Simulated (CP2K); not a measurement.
# Inner-shell spectrum of hexafluoroethane, part 2 of 2

Where do the core excitations of hexafluoroethane lie (C K edge), and which settings decide that?

CP2K 2026.2; core excitations of hexafluoroethane by linear-response TDDFT with core-valence separation.

So far. Step 4 (GW2X correction, C K edge): Against PBEh(45%) in aug-cc-pVDZ, the leading line moves by +7.06 eV, to 297.24 eV. Step 5 (Another functional, C K edge): Against PBEh(45%) in aug-cc-pVDZ, the leading line moves by +3.75 eV, to 293.93 eV; the strength of C2's goes from 0.0775 to 0.0928.

**6. GW2X on another functional, C K edge**

Level of this step: core excitations by linear-response TDDFT with core-valence separation, all-electron GAPW, PBEh(60%), GW2X correction of the core level (CP2K).

Changed: functional from PBEh(45%) to PBEh(60%) and GW2X switched on. The orbitals of the earlier run with this functional and basis are copied in, so most of the SCF is skipped.

The input, run.inp:

```
&GLOBAL
  PROJECT mol
  RUN_TYPE ENERGY
  PRINT_LEVEL LOW
  PREFERRED_DIAG_LIBRARY SCALAPACK
&END GLOBAL
&FORCE_EVAL
  &DFT
    BASIS_SET_FILE_NAME EMSL_BASIS_SETS
    POTENTIAL_FILE_NAME POTENTIAL
    AUTO_BASIS RI_XAS MEDIUM
    CHARGE 0
    &MGRID
      CUTOFF 300
      REL_CUTOFF 50
      NGRIDS 5
    &END MGRID
    &QS
      METHOD GAPW
    &END QS
    &POISSON
      PERIODIC NONE
      PSOLVER WAVELET
    &END POISSON
    &SCF
      SCF_GUESS RESTART
      EPS_SCF 1.0E-07
      MAX_SCF 60
    &END SCF
    &XC
      &XC_FUNCTIONAL
        &HYB_GGA_XC_PBEH
          _BETA 0.60
        &END HYB_GGA_XC_PBEH
      &END XC_FUNCTIONAL
      &HF
        FRACTION 0.6
        &MEMORY
          MAX_MEMORY 3600
        &END MEMORY
      &END HF
    &END XC
    &XAS_TDP
      &DONOR_STATES
        DEFINE_EXCITED BY_INDEX
        ATOM_LIST 2
        STATE_TYPES 1s
        N_SEARCH 8
        LOCALIZE
      &END DONOR_STATES
      TAMM_DANCOFF T
      N_EXCITED 30
      GRID C 150 200
      &KERNEL
        RI_REGION 3
        &XC_FUNCTIONAL
          &HYB_GGA_XC_PBEH
            _BETA 0.60
          &END HYB_GGA_XC_PBEH
        &END XC_FUNCTIONAL
        &EXACT_EXCHANGE
          FRACTION 0.6
        &END EXACT_EXCHANGE
      &END KERNEL
      &GW2X
      &END GW2X
    &END XAS_TDP
    &LOCALIZE
    &END LOCALIZE
  &END DFT
  &SUBSYS
    &CELL
      ABC 11 11 11
      PERIODIC NONE
    &END CELL
    &TOPOLOGY
      &CENTER_COORDINATES
      &END CENTER_COORDINATES
    &END TOPOLOGY
    &COORD
      F     1.421506   -0.303078   -1.030326
      C     0.768938   -0.074903    0.132141
      F     1.237692    1.058602    0.706621
      F     1.023297   -1.111907    0.963413
      C    -0.768545    0.073508   -0.136399
      F    -1.008264    1.106711   -0.982175
      F    -1.259443   -1.067004   -0.674879
      F    -1.415182    0.318072    1.021605
    &END COORD
    &KIND F
      BASIS_SET aug-cc-pVDZ
      POTENTIAL ALL
    &END KIND
    &KIND C
      BASIS_SET aug-cc-pVDZ
      POTENTIAL ALL
    &END KIND
  &END SUBSYS
&END FORCE_EVAL
```

Run with:

```console
> OMP_NUM_THREADS=2 cp2k.psmp -i run.inp -o run.out
```

Numbers of over 12 decimals in the logs are rounded to 6 here.

Output:

```text
 [... SCF ...]
 Total energy:                                              -674.732807
 [...]
  # Start of calculations for donor state of type 1s for atom   2 of kind C
    The following localized MO(s) have been associated with the donor state(s)
    based on the overlap with the components of a minimal STO basis:
                                             Spin   MO index     overlap(sum)
                                                1          7          0.99813
[...]
3                        0.002422
      Final GW2X shift for this donor MO (eV):   1.720568
    Calculations done:
    First singlet XAS excitation energy (eV):                295.647354
    Ionization potentials for XPS (GW2X):                    302.010804
  !===========================================================================!
  !     End of TDDFPT driven X-rays absorption spectroscopy calculations      !
  !===========================================================================!
 ENERGY| Total FORCE_EVAL ( QS ) energy [hartree]           -672.441967
```

The job ended after 18 s (2 threads of Arm Neoverse V2, shared host; peak memory 1.8 GiB; 32 s of CPU time).

The closing ENERGY line (-672.442 Ha) differs from the SCF total energy (-674.733 Ha); it is printed after the GW2X step and isn't used here.

Against PBEh(45%) in aug-cc-pVDZ, the leading line moves by +5.47 eV, to 295.65 eV.

```csv
atom,GW2X shift (eV),core ionisation energy (eV),leading line (eV),term value (eV)
C2,1.72,302.01,295.65,6.36
```

**7. Another basis, C K edge**

Changed: basis from aug-cc-pVDZ to pc-1.

The input, run.inp:

```
&GLOBAL
  PROJECT mol
  RUN_TYPE ENERGY
  PRINT_LEVEL LOW
  PREFERRED_DIAG_LIBRARY SCALAPACK
&END GLOBAL
&FORCE_EVAL
  &DFT
    BASIS_SET_FILE_NAME EMSL_BASIS_SETS
    POTENTIAL_FILE_NAME POTENTIAL
    AUTO_BASIS RI_XAS MEDIUM
    CHARGE 0
    &MGRID
      CUTOFF 300
      REL_CUTOFF 50
      NGRIDS 5
    &END MGRID
    &QS
      METHOD GAPW
    &END QS
    &POISSON
      PERIODIC NONE
      PSOLVER WAVELET
    &END POISSON
    &SCF
      SCF_GUESS ATOMIC
      EPS_SCF 1.0E-07
      MAX_SCF 60
    &END SCF
    &XC
      &XC_FUNCTIONAL
        &HYB_GGA_XC_PBEH
          _BETA 0.45
        &END HYB_GGA_XC_PBEH
      &END XC_FUNCTIONAL
      &HF
        FRACTION 0.45
        &MEMORY
          MAX_MEMORY 3600
        &END MEMORY
      &END HF
    &END XC
    &XAS_TDP
      &DONOR_STATES
        DEFINE_EXCITED BY_INDEX
        ATOM_LIST 2
        STATE_TYPES 1s
        N_SEARCH 8
        LOCALIZE
      &END DONOR_STATES
      TAMM_DANCOFF T
      N_EXCITED 30
      GRID C 150 200
      &KERNEL
        RI_REGION 3
        &XC_FUNCTIONAL
          &HYB_GGA_XC_PBEH
            _BETA 0.45
          &END HYB_GGA_XC_PBEH
        &END XC_FUNCTIONAL
        &EXACT_EXCHANGE
          FRACTION 0.45
        &END EXACT_EXCHANGE
      &END KERNEL
    &END XAS_TDP
    &LOCALIZE
    &END LOCALIZE
  &END DFT
  &SUBSYS
    &CELL
      ABC 11 11 11
      PERIODIC NONE
    &END CELL
    &TOPOLOGY
      &CENTER_COORDINATES
      &END CENTER_COORDINATES
    &END TOPOLOGY
    &COORD
      F     1.421506   -0.303078   -1.030326
      C     0.768938   -0.074903    0.132141
      F     1.237692    1.058602    0.706621
      F     1.023297   -1.111907    0.963413
      C    -0.768545    0.073508   -0.136399
      F    -1.008264    1.106711   -0.982175
      F    -1.259443   -1.067004   -0.674879
      F    -1.415182    0.318072    1.021605
    &END COORD
    &KIND F
      BASIS_SET pc-1
      POTENTIAL ALL
    &END KIND
    &KIND C
      BASIS_SET pc-1
      POTENTIAL ALL
    &END KIND
  &END SUBSYS
&END FORCE_EVAL
```

Output:

```text
 [... SCF ...]
 Total energy:                                              -674.477873
 [...]
  # Start of calculations for donor state of type 1s for atom   2 of kind C
    The following localized MO(s) have been associated with the donor state(s)
    based on the overlap with the components of a minimal STO basis:
                                             Spin   MO index     overlap(sum)
                                                1          7          0.99934
    The next best overlap for spin 1 is 0.00000 for MO with index    1
    Mulliken population analysis retricted to the associated MO(s) yields:
                                                  Spin  MO index     charge
                                                     1         7      1.000
    Calculations done:
    First singlet XAS excitation energy (eV):                289.977661
  !===========================================================================!
  !     End of TDDFPT driven X-rays absorption spectroscopy calculations      !
  !===========================================================================!
 ENERGY| Total FORCE_EVAL ( QS ) energy [hartree]           -674.477873
```

Run time: 17 s. Hardware: 2 threads; peak memory 1.1 GiB; 28 s of CPU time.

Against PBEh(45%) in aug-cc-pVDZ, the leading line moves by -0.20 eV, to 289.98 eV; the strength of C2's goes from 0.0775 to 0.0866.

```csv
atom,energy (eV),states,"strength, one atom"
"C2 (bonded to C and 3 F), 2 alike",289.98,1,0.0866
,290.17,1,0.0871
,292.07,1,0.0957
,293.87,1,0.0086
```

**8. Full TDDFT, C K edge**

Changed: the Tamm–Dancoff approximation dropped. The orbitals of the earlier run with this functional and basis are copied in, so most of the SCF is skipped.

The input, run.inp:

```
&GLOBAL
  PROJECT mol
  RUN_TYPE ENERGY
  PRINT_LEVEL LOW
  PREFERRED_DIAG_LIBRARY SCALAPACK
&END GLOBAL
&FORCE_EVAL
  &DFT
    BASIS_SET_FILE_NAME EMSL_BASIS_SETS
    POTENTIAL_FILE_NAME POTENTIAL
    AUTO_BASIS RI_XAS MEDIUM
    CHARGE 0
    &MGRID
      CUTOFF 300
      REL_CUTOFF 50
      NGRIDS 5
    &END MGRID
    &QS
      METHOD GAPW
    &END QS
    &POISSON
      PERIODIC NONE
      PSOLVER WAVELET
    &END POISSON
    &SCF
      SCF_GUESS RESTART
      EPS_SCF 1.0E-07
      MAX_SCF 60
    &END SCF
    &XC
      &XC_FUNCTIONAL
        &HYB_GGA_XC_PBEH
          _BETA 0.45
        &END HYB_GGA_XC_PBEH
      &END XC_FUNCTIONAL
      &HF
        FRACTION 0.45
        &MEMORY
          MAX_MEMORY 3600
        &END MEMORY
      &END HF
    &END XC
    &XAS_TDP
      &DONOR_STATES
        DEFINE_EXCITED BY_INDEX
        ATOM_LIST 2
        STATE_TYPES 1s
        N_SEARCH 8
        LOCALIZE
      &END DONOR_STATES
      TAMM_DANCOFF F
      N_EXCITED 30
      GRID C 150 200
      &KERNEL
        RI_REGION 3
        &XC_FUNCTIONAL
          &HYB_GGA_XC_PBEH
            _BETA 0.45
          &END HYB_GGA_XC_PBEH
        &END XC_FUNCTIONAL
        &EXACT_EXCHANGE
          FRACTION 0.45
        &END EXACT_EXCHANGE
      &END KERNEL
    &END XAS_TDP
    &LOCALIZE
    &END LOCALIZE
  &END DFT
  &SUBSYS
    &CELL
      ABC 11 11 11
      PERIODIC NONE
    &END CELL
    &TOPOLOGY
      &CENTER_COORDINATES
      &END CENTER_COORDINATES
    &END TOPOLOGY
    &COORD
      F     1.421506   -0.303078   -1.030326
      C     0.768938   -0.074903    0.132141
      F     1.237692    1.058602    0.706621
      F     1.023297   -1.111907    0.963413
      C    -0.768545    0.073508   -0.136399
      F    -1.008264    1.106711   -0.982175
      F    -1.259443   -1.067004   -0.674879
      F    -1.415182    0.318072    1.021605
    &END COORD
    &KIND F
      BASIS_SET aug-cc-pVDZ
      POTENTIAL ALL
    &END KIND
    &KIND C
      BASIS_SET aug-cc-pVDZ
      POTENTIAL ALL
    &END KIND
  &END SUBSYS
&END FORCE_EVAL
```

Output:

```text
 [... SCF ...]
 Total energy:                                              -674.725124
 [...]
  # Start of calculations for donor state of type 1s for atom   2 of kind C
    The following localized MO(s) have been associated with the donor state(s)
    based on the overlap with the components of a minimal STO basis:
                                             Spin   MO index     overlap(sum)
                                                1          7          0.99806
    The next best overlap for spin 1 is 0.00000 for MO with index    1
    Mulliken population analysis retricted to the associated MO(s) yields:
                                                  Spin  MO index     charge
                                                     1         7      0.999
    Calculations done:
    First singlet XAS excitation energy (eV):                290.180274
  !===========================================================================!
  !     End of TDDFPT driven X-rays absorption spectroscopy calculations      !
  !===========================================================================!
 ENERGY| Total FORCE_EVAL ( QS ) energy [hartree]           -674.725124
```

It took 17 s on 2 threads; peak memory 1.6 GiB; 30 s of CPU time.

Against PBEh(45%) in aug-cc-pVDZ, the leading lines stay where they were.

**9. A changed run, C K edge**

In this try the input is made faulty on purpose, to show what that does.

The input, run.inp:

```
&GLOBAL
  PROJECT mol
  RUN_TYPE ENERGY
  PRINT_LEVEL LOW
  PREFERRED_DIAG_LIBRARY SCALAPACK
&END GLOBAL
&FORCE_EVAL
  &DFT
    BASIS_SET_FILE_NAME EMSL_BASIS_SETS
    POTENTIAL_FILE_NAME POTENTIAL
    AUTO_BASIS RI_XAS MEDIUM
    CHARGE 0
    &MGRID
      CUTOFF 300
      REL_CUTOFF 50
      NGRIDS 5
    &END MGRID
    &QS
      METHOD GAPW
    &END QS
    &POISSON
      PERIODIC NONE
      PSOLVER WAVELET
    &END POISSON
    &SCF
      SCF_GUESS RESTART
      EPS_SCF 1.0E-07
      MAX_SCF 60
    &END SCF
    &XC
      &XC_FUNCTIONAL
        &HYB_GGA_XC_PBEH
          _BETA 0.45
        &END HYB_GGA_XC_PBEH
      &END XC_FUNCTIONAL
      &HF
        FRACTION 0.45
        &MEMORY
          MAX_MEMORY 3600
        &END MEMORY
      &END HF
    &END XC
    &XAS_TDP
      &DONOR_STATES
        DEFINE_EXCITED BY_INDEX
        ATOM_LIST 2
        STATE_TYPES 1s
        N_SEARCH 8
        LOCALIZE
      &END DONOR_STATES
      TAMM_DANCOFF T
      N_EXCITED 30
      GRID C 10 15
      &KERNEL
        RI_REGION 3
        &XC_FUNCTIONAL
          &HYB_GGA_XC_PBEH
            _BETA 0.45
          &END HYB_GGA_XC_PBEH
        &END XC_FUNCTIONAL
        &EXACT_EXCHANGE
          FRACTION 0.45
        &END EXACT_EXCHANGE
      &END KERNEL
    &END XAS_TDP
    &LOCALIZE
    &END LOCALIZE
  &END DFT
  &SUBSYS
    &CELL
      ABC 11 11 11
      PERIODIC NONE
    &END CELL
    &TOPOLOGY
      &CENTER_COORDINATES
      &END CENTER_COORDINATES
    &END TOPOLOGY
    &COORD
      F     1.421506   -0.303078   -1.030326
      C     0.768938   -0.074903    0.132141
      F     1.237692    1.058602    0.706621
      F     1.023297   -1.111907    0.963413
      C    -0.768545    0.073508   -0.136399
      F    -1.008264    1.106711   -0.982175
      F    -1.259443   -1.067004   -0.674879
      F    -1.415182    0.318072    1.021605
    &END COORD
    &KIND F
      BASIS_SET aug-cc-pVDZ
      POTENTIAL ALL
    &END KIND
    &KIND C
      BASIS_SET aug-cc-pVDZ
      POTENTIAL ALL
    &END KIND
  &END SUBSYS
&END FORCE_EVAL
```

Output:

```text
 [... SCF ...]
 Total energy:                                              -674.725124
 [...]
  # Start of calculations for donor state of type 1s for atom   2 of kind C
    The following localized MO(s) have been associated with the donor state(s)
    based on the overlap with the components of a minimal STO basis:
                                             Spin   MO index     overlap(sum)
                                                1          7          0.99806
    The next best overlap for spin 1 is 0.00000 for MO with index    1
    Mulliken population analysis retricted to the associated MO(s) yields:
                                                  Spin  MO index     charge
                                                     1         7      0.999
    Calculations done:
    First singlet XAS excitation energy (eV):                290.197289
  !===========================================================================!
  !     End of TDDFPT driven X-rays absorption spectroscopy calculations      !
  !===========================================================================!
 ENERGY| Total FORCE_EVAL ( QS ) energy [hartree]           -674.725124
```

The job ended after 13 s (2 threads; peak memory 1.5 GiB).

The input has a fault: the atomic grid of the kernel is far too coarse. Against PBEh(45%) in aug-cc-pVDZ, the leading line moves by +0.02 eV, to 290.20 eV.

```csv
atom,energy (eV),states,"strength, one atom"
"C2 (bonded to C and 3 F), 2 alike",290.20,1,0.0772
,290.38,1,0.0775
,292.10,1,0.0671
,293.50,1,0.0254
```

**10. The C K edge level by level**

```csv
level,exact exchange (%),C2 (eV)
PBEh(45%),45,290.18
PBEh(60%),60,293.93
PBEh(45%) + GW2X,45,297.24
PBEh(60%) + GW2X,60,295.65
```

Leading lines.

**11. Results**

```json
{
 "C 1s ionisation energy, PBEh(45%) + GW2X": "C2 301.58 eV",
 "C K edge, leading lines, PBEh(45%) + GW2X": "C2 297.24 eV"
}
```

**Reading.** With GW2X the ionisation energy of C2 follows the functional less (301.58 and 302.01 eV) than the term value does (4.34 and 6.36 eV). At the C K edge the leading line of C2 moves from 290.2 eV (PBEh(45%)) to 293.9 eV (PBEh(60%)); with GW2X it lies at 297.2 eV (PBEh(45%)) and 295.6 eV (PBEh(60%)). Lines are vertical, at one geometry, with no vibrational structure. GW2X ionisation energies and lines can be off by 1 to 2 eV either way, and a good line position may hide errors that cancel. These values hold no scalar relativity, about 0.1 eV for C 1s. Rydberg lines, and the discretised continuum above threshold, depend on the basis and the box.

[Banner, clock and machine lines of the logs are left out without a mark of their own.]

[Logs are printed without paths, hosts, clocks, repeated set-up lines and the standing remarks that a program may print on its own settings, such as how far it seeks lower states.]

[Hosts, paths, dates, database ids (printed as entryN), source tags and the programs' standing remarks are cut or masked in the printed files.]
